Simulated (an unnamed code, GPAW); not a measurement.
# Work function of a 9-layer slab of Mo(100) at several levels

Wanted: work functions and dipole of a 9-layer slab of Mo(100).

Main program and level: GPAW 26.7.0 and the unnamed code; unnamed-code plane waves; slab in vacuum with a dipole correction, relaxation, in the first sound run; inputs show where later runs differ.

This is a report of a sequence of runs, with most program output left out.

### Step 1. The structure

The cell holds 9 atoms: 9 Mo. Cell: a = 3.150 Å, b = 3.150 Å, c = 28.600 Å, α = 90.0°, β = 90.0°, γ = 90.0°. Vacuum lies along c.

### Step 2. Relaxation

The atoms are relaxed first, since the surface dipole, and with it the work function, follows the positions of the outer layers. The lowest 4 atoms are held at bulk positions and keep their forces.

input.yaml

```yaml
crystal:
  lattice:
    - [3.15, 0.0, 0.0]
    - [0.0, 3.15, 0.0]
    - [0.0, 0.0, 28.6]
  atoms:
    - { symbol: Mo, position: [0.0, 0.0, 0.2797202797] }
    - { symbol: Mo, position: [0.5, 0.5, 0.3347902098] }
    - { symbol: Mo, position: [0.0, 0.0, 0.3898601399] }
    - { symbol: Mo, position: [0.5, 0.5, 0.4449300699] }
    - { symbol: Mo, position: [0.0, 0.0, 0.5] }
    - { symbol: Mo, position: [0.5, 0.5, 0.5550699301] }
    - { symbol: Mo, position: [0.0, 0.0, 0.6101398601] }
    - { symbol: Mo, position: [0.5, 0.5, 0.6652097902] }
    - { symbol: Mo, position: [0.0, 0.0, 0.7202797203] }
kpoints:
  mp_grid: { grid: [10, 10, 1] }
hamiltonian:
  xc: pbe
scf:
  occupations: { method: fermi_dirac, width: 0.1 }
efield:
  axis: 3
  dipole_correction: true
  ramp_width: 0.05
relax:
  f_tol: 0.02
  max_steps: 60
  constraints: [{ sites: [0, 1, 2, 3] }]
output:
  write_potential: true
  write_density: true
  volumetric_format: npy
```

Launch:

```bash
dft run input.yaml --threads 4 --pin off --max-ram 8192MiB --backend cpu --events-out ev --progress --plain --runs-dir out
```

The job ended after 47 s (4 threads of INTEL XEON PLATINUM 8581C at 2.10GHz (Emerald Rapids), shared host; peak memory 0.96 GiB).

Step by step:

| step | energy less that of the first step (eV) | largest force component (eV/Å) |
| --- | --- | --- |
| 1 | 0.0000 | 1.3503 |
| 2 | -0.0035 | 1.6964 |
| 3 | -0.1314 | 0.1483 |
| 4 | -0.1335 | 0.0541 |
| 5 | -0.1341 | 0.0300 |
| 6 | -0.1343 | 0.0028 |

Forces are held to the 8 operations that the run works with; a distortion that breaks them can't arise in this run.

The atoms that moved most (Å):

| atom | dx | dy | dz | length |
| --- | --- | --- | --- | --- |
| Mo9 | 0.000 | 0.000 | -0.115 | 0.115 |
| Mo8 | 0.000 | 0.000 | 0.069 | 0.069 |
| Mo6 | 0.000 | 0.000 | 0.018 | 0.018 |
| Mo7 | 0.000 | 0.000 | 0.012 | 0.012 |

Numbers from this step:

```yaml
free_energy: -44600.1525 eV
smearing_term_ts: 0.2908 eV
symmetry_operations: 8
upper_work_function: 3.876 eV
lower_work_function: 3.942 eV
dipole_along_the_normal: 0.003596 e·Å
dipole_field: 0.002293 V/Å
vacuum_level_above: 12.40 eV
vacuum_level_below: 12.46 eV
```

The electrostatic potential energy of an electron (with the applied field's), less the Fermi level, planar mean oscillates, so the rows of the table below give means over windows of 1.64 Å about each position, cut where the curve ends. Its maxima inside the range that stand out by 2 % of the span (Å: eV): 8.8: -8.46, 10.4: -9.14, 11.9: -8.96, 13.6: -8.97, 15.0: -8.77, 16.7: -8.98, 18.3: -8.07, 19.8: -12.1. Its minima: 8.0: -15.8, 9.5: -16.2, 11.2: -16.4, 12.7: -16.2, 14.3: -16.4, 15.9: -16.2, 17.4: -16.3, 19.1: -16.4, 20.4: -16.1.

The electrostatic potential energy of an electron (with the applied field's), less the Fermi level, planar mean by z; means over each step:

| z (Å) | electrostatic potential energy of an electron (with the applied field's), less the Fermi level, planar mean (eV) |
| --- | --- |
| 0.82 | 3.93 |
| 2.46 | 3.94 |
| 4.10 | 3.93 |
| 5.74 | 3.50 |
| 7.38 | -6.88 |
| 9.02 | -12.6 |
| 10.66 | -12.9 |
| 12.30 | -12.8 |
| 13.94 | -12.8 |
| 15.58 | -12.6 |
| 17.22 | -12.6 |
| 18.86 | -12.7 |
| 20.50 | -12.1 |
| 22.14 | 2.28 |
| 23.78 | 3.83 |
| 25.42 | 3.88 |
| 27.06 | 3.88 |

The valence density, planar mean oscillates, so the rows of the table below give means over windows of 1.56 Å about each position, cut where the curve ends. Its maxima inside the range that stand out by 2 % of the span (Å: e/Å³): 8.0: 1.16, 9.5: 1.18, 11.2: 1.18, 12.7: 1.18, 14.3: 1.18, 15.9: 1.18, 17.4: 1.18, 19.1: 1.19, 20.4: 1.18. Its minima: 8.8: 0.556, 10.4: 0.560, 11.9: 0.548, 13.6: 0.550, 15.0: 0.542, 16.7: 0.554, 18.3: 0.502, 19.8: 0.753.

Valence density, planar mean against z; means over each step:

z (Å), valence density, planar mean (e/Å³) and a bar:
```
     2.34       0.00 
     3.90       0.00 
     5.46       0.01 
     7.02       0.31 #########
     8.58       0.89 ###########################
    10.14       0.89 ###########################
    11.70       0.89 ###########################
    13.26       0.89 ###########################
    14.82       0.88 ##########################
    16.38       0.90 ###########################
    17.94       0.86 ##########################
    19.50       1.00 ##############################
    21.06       0.60 ##################
    22.62       0.01 
    24.18       0.00 
    25.74       0.00
```

The relaxation lowered the energy of the cell by 0.134 eV.

### Step 3. Plane waves, PBE

With the geometry fixed, the planar mean of the potential gives the vacuum level on each side.

This step: GPAW, PAW setups; slab in vacuum (GPAW 26.7.0).

run.py

```python
import json
import numpy as np
from ase import Atoms
from gpaw import GPAW, PW

slab = Atoms(
    ['Mo', 'Mo', 'Mo', 'Mo', 'Mo', 'Mo', 'Mo', 'Mo', 'Mo'],
    positions=[
        [0.00000, 0.00000, 8.00000],
        [1.57500, 1.57500, 9.57500],
        [0.00000, 0.00000, 11.15000],
        [1.57500, 1.57500, 12.72500],
        [0.00000, 0.00000, 14.30269],
        [1.57500, 1.57500, 15.89322],
        [0.00000, 0.00000, 17.46203],
        [1.57500, 1.57500, 19.09374],
        [-0.00000, 0.00000, 20.48468]],
    cell=[[3.15, 0.0, 0.0], [0.0, 3.15, 0.0], [0.0, 0.0, 28.6]],
    pbc=[True, True, False])

slab.calc = GPAW(mode=PW(400), xc='PBE', kpts={'size': (10, 10, 1), 'gamma': True},
                 occupations={'name': 'fermi-dirac', 'width': 0.1}, nbands='160%',
                 convergence={'density': 1e-05}, maxiter=200,
                 poissonsolver={'dipolelayer': 'xy'},
                 symmetry={'tolerance': 1e-3}, txt='slab.txt')
result = {}
energy = slab.get_potential_energy()
fermi = slab.calc.get_fermi_level()
v = slab.calc.get_electrostatic_potential().mean((0, 1)) - fermi
n = slab.calc.get_pseudo_density().mean((0, 1))
L = slab.cell[2, 2]
z = np.arange(len(v)) * L / len(v)
low, high = slab.positions[:, 2].min(), slab.positions[:, 2].max()
below, above = np.interp([low - 5.8, high + 5.8], z, v)
slopes = [np.interp(x, z, np.gradient(v, z)) for x in (low - 5.8, high + 5.8)]
eps = np.array([[slab.calc.get_eigenvalues(k, s) for k in range(len(slab.calc.get_ibz_k_points()))]
                for s in range(slab.calc.get_number_of_spins())]) - fermi
top, bottom = eps[eps < 0].max(), eps[eps > 0].min()
dipole = slab.get_dipole_moment()[2]
print(f'energy {energy:.4f} eV, Fermi level {fermi:.4f} eV, dipole {dipole:.5f} e A')
print(f'potential 5.8 A off the faces, from the Fermi level: lower {below:.4f} eV, upper {above:.4f} eV')
print(f'slope of the potential there: lower {slopes[0]:.5f}, upper {slopes[1]:.5f} eV/A')
print(f'nearest levels on the mesh: {top:.4f} and {bottom:.4f} eV')
print('magnetic moment', round(slab.get_magnetic_moment(), 3))
result.update(energy=energy, fermi=fermi, dipole=dipole, below=below, above=above, slopes=slopes, edges=[top, bottom],
              z=z.tolist(), v=v.tolist(), n=n.tolist(), positions=slab.positions.tolist(),
              forces=slab.get_forces(apply_constraint=False).tolist(), moments=slab.get_magnetic_moments().tolist())
json.dump(result, open('result.json', 'w'))
```

Launch:

```bash
OMP_NUM_THREADS=1 OPENBLAS_NUM_THREADS=1 python run.py
```

Numbers from this step:

* dipole along the normal: 0.003561 e·Å
* levels nearest the Fermi level on the mesh: -0.01556, 0.005050 eV from the Fermi level
* upper work function: 3.872 eV
* lower work function: 3.936 eV

The electrostatic potential energy of an electron (without an applied field's), less the Fermi level, planar mean oscillates, so the rows of the table below give means over windows of 1.59 Å about each position, cut where the curve ends. Its maxima inside the range that stand out by 2 % of the span (Å: eV): 8.8: -7.36, 10.4: -7.90, 12.0: -7.87, 13.6: -7.88, 15.1: -7.68, 16.6: -7.94, 18.3: -7.11, 19.8: -10.6. Its minima: 8.1: -19.0, 9.5: -19.5, 11.1: -19.7, 12.7: -19.7, 14.3: -19.8, 15.9: -19.7, 17.5: -19.6, 19.1: -19.8, 20.4: -19.4.

Table of electrostatic potential energy of an electron (without an applied field's), less the Fermi level, planar mean by z; means over each step:

| z (Å) | electrostatic potential energy of an electron (without an applied field's), less the Fermi level, planar mean (eV) |
| --- | --- |
| 0.80 | 3.93 |
| 2.39 | 3.94 |
| 3.98 | 3.93 |
| 5.57 | 3.64 |
| 7.16 | -4.55 |
| 8.75 | -13.2 |
| 10.34 | -13.6 |
| 11.93 | -13.6 |
| 13.52 | -13.5 |
| 15.11 | -13.3 |
| 16.70 | -13.6 |
| 18.29 | -12.8 |
| 19.88 | -15.5 |
| 21.47 | -2.75 |
| 23.06 | 3.67 |
| 24.65 | 3.87 |
| 26.24 | 3.87 |
| 27.83 | 3.87 |

The pseudo valence density, planar mean oscillates, so the rows of the table below give means over windows of 1.48 Å about each position, cut where the curve ends. Its maxima inside the range that stand out by 2 % of the span (Å: e/Å³): 8.1: 1.43, 9.5: 1.45, 11.2: 1.42, 12.7: 1.46, 14.4: 1.39, 15.9: 1.46, 17.4: 1.41, 19.1: 1.47, 20.5: 1.43. Its minima: 8.7: 0.507, 10.4: 0.483, 11.9: 0.493, 13.6: 0.485, 15.0: 0.478, 16.7: 0.493, 18.2: 0.451, 19.7: 0.644.

Pseudo valence density, planar mean against z; means over each step:

| z (Å) | pseudo valence density, planar mean (e/Å³) |
| --- | --- |
| 3.70 | 1.3e-4 |
| 5.18 | 0.00312 |
| 6.66 | 0.0974 |
| 8.14 | 0.885 |
| 9.62 | 0.920 |
| 11.10 | 0.920 |
| 12.58 | 0.918 |
| 14.06 | 0.910 |
| 15.54 | 0.898 |
| 17.02 | 0.895 |
| 18.50 | 0.844 |
| 19.98 | 1.01 |
| 21.46 | 0.278 |
| 22.94 | 0.00664 |
| 24.42 | 2.7e-4 |
| 25.90 | 1.1e-5 |

Force by atom:

| atom | x (eV/Å) | y (eV/Å) | z (eV/Å) | size |
| --- | --- | --- | --- | --- |
| Mo1 | 0.00 | 0.00 | 1.31 | 1.31 |
| Mo2 | 0.00 | 0.00 | -1.27 | 1.27 |
| Mo3 | 0.00 | 0.00 | -0.23 | 0.23 |
| Mo4 | 0.00 | 0.00 | 0.20 | 0.20 |
| Mo5 | 0.00 | 0.00 | 0.00 | 0.00 |
| Mo6 | 0.00 | 0.00 | 0.00 | 0.00 |
| Mo7 | 0.00 | 0.00 | 0.01 | 0.01 |
| Mo8 | 0.00 | 0.00 | -0.03 | 0.03 |
| Mo9 | 0.00 | 0.00 | 0.02 | 0.02 |

The potential is flat to 3.9e-4 eV/Å where it is read, so the vacuum is wide enough. The geometry is the other program's minimum; here the largest force on a free atom is 0.032 eV/Å.

### Step 4. Self-consistent run: xc = "revPBE"

The same geometry under revPBE, to see how far the functional moves the levels against the vacuum.

Edit run.py of step 3 so:

```diff
@@ -20,3 +20,3 @@
 
-slab.calc = GPAW(mode=PW(400), xc='PBE', kpts={'size': (10, 10, 1), 'gamma': True},
+slab.calc = GPAW(mode=PW(400), xc='revPBE', kpts={'size': (10, 10, 1), 'gamma': True},
                  occupations={'name': 'fermi-dirac', 'width': 0.1}, nbands='160%',
```

This step gave:

```yaml
dipole_along_the_normal: 0.003830 e·Å
levels_nearest_the_fermi_level_on_the_mesh: -0.002689, 0.004697 eV from the Fermi level
upper_work_function: 3.715 eV
lower_work_function: 3.785 eV
```

The electrostatic potential energy of an electron (without an applied field's), less the Fermi level, planar mean oscillates, so the rows of the table below give means over windows of 1.59 Å about each position, cut where the curve ends. Its maxima inside the range that stand out by 2 % of the span (Å: eV): 8.8: -7.42, 10.4: -7.96, 12.0: -7.92, 13.6: -7.93, 15.1: -7.74, 16.6: -7.99, 18.3: -7.16, 19.8: -10.7. Its minima: 8.1: -19.1, 9.5: -19.6, 11.1: -19.8, 12.7: -19.7, 14.3: -19.8, 15.9: -19.7, 17.5: -19.7, 19.1: -19.8, 20.4: -19.5.

Table of electrostatic potential energy of an electron (without an applied field's), less the Fermi level, planar mean by z; means over each step:

| z (Å) | electrostatic potential energy of an electron (without an applied field's), less the Fermi level, planar mean (eV) |
| --- | --- |
| 0.80 | 3.78 |
| 2.39 | 3.78 |
| 3.98 | 3.77 |
| 5.57 | 3.50 |
| 7.16 | -4.63 |
| 8.75 | -13.2 |
| 10.34 | -13.6 |
| 11.93 | -13.6 |
| 13.52 | -13.6 |
| 15.11 | -13.4 |
| 16.70 | -13.6 |
| 18.29 | -12.9 |
| 19.88 | -15.6 |
| 21.47 | -2.83 |
| 23.06 | 3.51 |
| 24.65 | 3.71 |
| 26.24 | 3.72 |
| 27.83 | 3.72 |

The pseudo valence density, planar mean oscillates, so the rows of the table below give means over windows of 1.48 Å about each position, cut where the curve ends. Its maxima inside the range that stand out by 2 % of the span (Å: e/Å³): 8.1: 1.43, 9.5: 1.45, 11.2: 1.42, 12.7: 1.46, 14.4: 1.39, 15.9: 1.46, 17.4: 1.41, 19.1: 1.47, 20.5: 1.43. Its minima: 8.7: 0.507, 10.4: 0.482, 11.9: 0.492, 13.6: 0.484, 15.0: 0.478, 16.7: 0.493, 18.2: 0.450, 19.7: 0.643.

Pseudo valence density, planar mean against z; means over each step:

z (Å), pseudo valence density, planar mean (e/Å³) and a bar:
```
     3.70       0.00 
     5.18       0.00 
     6.66       0.10 ###
     8.14       0.89 ##########################
     9.62       0.92 ###########################
    11.10       0.92 ###########################
    12.58       0.92 ###########################
    14.06       0.91 ###########################
    15.54       0.90 ###########################
    17.02       0.89 ###########################
    18.50       0.84 #########################
    19.98       1.01 ##############################
    21.46       0.28 ########
    22.94       0.01 
    24.42       0.00 
    25.90       0.00
```

Force by atom:

| atom | x (eV/Å) | y (eV/Å) | z (eV/Å) | size |
| --- | --- | --- | --- | --- |
| Mo1 | 0.00 | 0.00 | 1.15 | 1.15 |
| Mo2 | 0.00 | 0.00 | -1.28 | 1.28 |
| Mo3 | 0.00 | 0.00 | -0.23 | 0.23 |
| Mo4 | 0.00 | 0.00 | 0.20 | 0.20 |
| Mo5 | 0.00 | 0.00 | 0.00 | 0.00 |
| Mo6 | 0.00 | 0.00 | 0.00 | 0.00 |
| Mo7 | 0.00 | 0.00 | 0.01 | 0.01 |
| Mo8 | 0.00 | 0.00 | -0.05 | 0.05 |
| Mo9 | 0.00 | 0.00 | 0.19 | 0.19 |

The upper face's work function is 3.715 eV, against 3.872 eV in the first plane-wave PBE run at this geometry.

### Step 5. Self-consistent run: xc = "vdW-DF2"

The same geometry under vdW-DF2, to see how far the functional moves the levels against the vacuum (the van der Waals functionals take revPBE setups).

Edit run.py of step 4 so:

```diff
@@ -20,3 +20,3 @@
 
-slab.calc = GPAW(mode=PW(400), xc='revPBE', kpts={'size': (10, 10, 1), 'gamma': True},
+slab.calc = GPAW(mode=PW(400), xc='vdW-DF2', kpts={'size': (10, 10, 1), 'gamma': True},
                  occupations={'name': 'fermi-dirac', 'width': 0.1}, nbands='160%',
```

Numbers from this step:

- dipole along the normal: 0.002366 e·Å
- levels nearest the Fermi level on the mesh: -0.01568, 0.001875 eV from the Fermi level
- upper work function: 4.330 eV
- lower work function: 4.372 eV

The electrostatic potential energy of an electron (without an applied field's), less the Fermi level, planar mean oscillates, so the rows of the table below give means over windows of 1.59 Å about each position, cut where the curve ends. Its maxima inside the range that stand out by 2 % of the span (Å: eV): 8.8: -7.59, 10.4: -8.14, 12.0: -8.11, 13.6: -8.12, 15.1: -7.93, 16.6: -8.18, 18.3: -7.37, 19.8: -10.8. Its minima: 8.1: -19.1, 9.5: -19.7, 11.1: -19.9, 12.7: -19.9, 14.3: -19.9, 15.9: -19.9, 17.5: -19.8, 19.1: -20.0, 20.4: -19.6.

Electrostatic potential energy of an electron (without an applied field's), less the Fermi level, planar mean against z; means over each step:

z (Å), electrostatic potential energy of an electron (without an applied field's), less the Fermi level, planar mean (eV) and a bar from the least value:
```
     0.80        4.4 ##############################
     2.39        4.4 ##############################
     3.98        4.4 ##############################
     5.57        4.0 #############################
     7.16       -4.5 #################
     8.75      -13.3 ####
    10.34      -13.8 ###
    11.93      -13.8 ###
    13.52      -13.7 ###
    15.11      -13.6 ###
    16.70      -13.8 ###
    18.29      -13.1 ####
    19.88      -15.7 
    21.47       -2.7 ###################
    23.06        4.1 ##############################
    24.65        4.3 ##############################
    26.24        4.3 ##############################
    27.83        4.3 ##############################
```

The upper face's work function is 4.330 eV, against 3.872 eV in the first plane-wave PBE run at this geometry.

### Step 6. OptPBE vdW: xc = "optPBE-vdW"

The same geometry under optPBE-vdW, to see how far the functional moves the levels against the vacuum (the van der Waals functionals take revPBE setups).

Edit run.py of step 5 so:

```diff
@@ -20,3 +20,3 @@
 
-slab.calc = GPAW(mode=PW(400), xc='vdW-DF2', kpts={'size': (10, 10, 1), 'gamma': True},
+slab.calc = GPAW(mode=PW(400), xc='optPBE-vdW', kpts={'size': (10, 10, 1), 'gamma': True},
                  occupations={'name': 'fermi-dirac', 'width': 0.1}, nbands='160%',
```

This step gave:

```
dipole along the normal                    : 0.002816 e·Å
levels nearest the Fermi level on the mesh : -0.008278, 0.01005 eV from the Fermi level
upper work function                        : 4.117 eV
lower work function                        : 4.167 eV
```

The electrostatic potential energy of an electron (without an applied field's), less the Fermi level, planar mean oscillates, so the rows of the table below give means over windows of 1.59 Å about each position, cut where the curve ends. Its maxima inside the range that stand out by 2 % of the span (Å: eV): 8.8: -7.36, 10.4: -7.90, 12.0: -7.87, 13.6: -7.88, 15.1: -7.69, 16.6: -7.94, 18.3: -7.12, 19.8: -10.6. Its minima: 8.1: -19.0, 9.5: -19.5, 11.1: -19.7, 12.7: -19.7, 14.3: -19.7, 15.9: -19.6, 17.5: -19.6, 19.1: -19.8, 20.4: -19.4.

Electrostatic potential energy of an electron (without an applied field's), less the Fermi level, planar mean against z; means over each step:

| z (Å) | electrostatic potential energy of an electron (without an applied field's), less the Fermi level, planar mean (eV) |
| --- | --- |
| 0.80 | 4.16 |
| 2.39 | 4.17 |
| 3.98 | 4.15 |
| 5.57 | 3.83 |
| 7.16 | -4.48 |
| 8.75 | -13.1 |
| 10.34 | -13.6 |
| 11.93 | -13.5 |
| 13.52 | -13.5 |
| 15.11 | -13.3 |
| 16.70 | -13.5 |
| 18.29 | -12.8 |
| 19.88 | -15.5 |
| 21.47 | -2.67 |
| 23.06 | 3.87 |
| 24.65 | 4.11 |
| 26.24 | 4.12 |
| 27.83 | 4.12 |

The upper face's work function is 4.117 eV, against 3.872 eV in the first plane-wave PBE run at this geometry.

### Step 7. Self-consistent run: xc = "RPBE"

The same geometry under RPBE, to see how far the functional moves the levels against the vacuum.

Edit run.py of step 6 so:

```diff
@@ -20,3 +20,3 @@
 
-slab.calc = GPAW(mode=PW(400), xc='optPBE-vdW', kpts={'size': (10, 10, 1), 'gamma': True},
+slab.calc = GPAW(mode=PW(400), xc='RPBE', kpts={'size': (10, 10, 1), 'gamma': True},
                  occupations={'name': 'fermi-dirac', 'width': 0.1}, nbands='160%',
```

Numbers from this step:

```yaml
dipole_along_the_normal: 0.003748 e·Å
levels_nearest_the_fermi_level_on_the_mesh: -0.001912, 0.004714 eV from the Fermi level
upper_work_function: 3.694 eV
lower_work_function: 3.762 eV
```

The electrostatic potential energy of an electron (without an applied field's), less the Fermi level, planar mean oscillates, so the rows of the table below give means over windows of 1.59 Å about each position, cut where the curve ends. Its maxima inside the range that stand out by 2 % of the span (Å: eV): 8.8: -7.44, 10.4: -7.98, 12.0: -7.94, 13.6: -7.95, 15.1: -7.76, 16.6: -8.01, 18.3: -7.19, 19.8: -10.7. Its minima: 8.1: -19.1, 9.5: -19.6, 11.1: -19.8, 12.7: -19.8, 14.3: -19.8, 15.9: -19.7, 17.5: -19.7, 19.1: -19.9, 20.4: -19.5.

The electrostatic potential energy of an electron (without an applied field's), less the Fermi level, planar mean by z; means over each step:

| z (Å) | electrostatic potential energy of an electron (without an applied field's), less the Fermi level, planar mean (eV) |
| --- | --- |
| 0.80 | 3.76 |
| 2.39 | 3.76 |
| 3.98 | 3.75 |
| 5.57 | 3.47 |
| 7.16 | -4.66 |
| 8.75 | -13.2 |
| 10.34 | -13.7 |
| 11.93 | -13.6 |
| 13.52 | -13.6 |
| 15.11 | -13.4 |
| 16.70 | -13.6 |
| 18.29 | -12.9 |
| 19.88 | -15.6 |
| 21.47 | -2.86 |
| 23.06 | 3.48 |
| 24.65 | 3.69 |
| 26.24 | 3.69 |
| 27.83 | 3.70 |

The upper face's work function is 3.694 eV, against 3.872 eV in the first plane-wave PBE run at this geometry.

(Part 1 of 2 ends here.)

[Logs are printed without paths, hosts, clocks, repeated set-up lines and the standing remarks that a program may print on its own settings, such as how far it seeks lower states.]

[Hosts, paths, dates, database ids (printed as entryN), source tags and the programs' standing remarks are cut or masked in the printed files.]
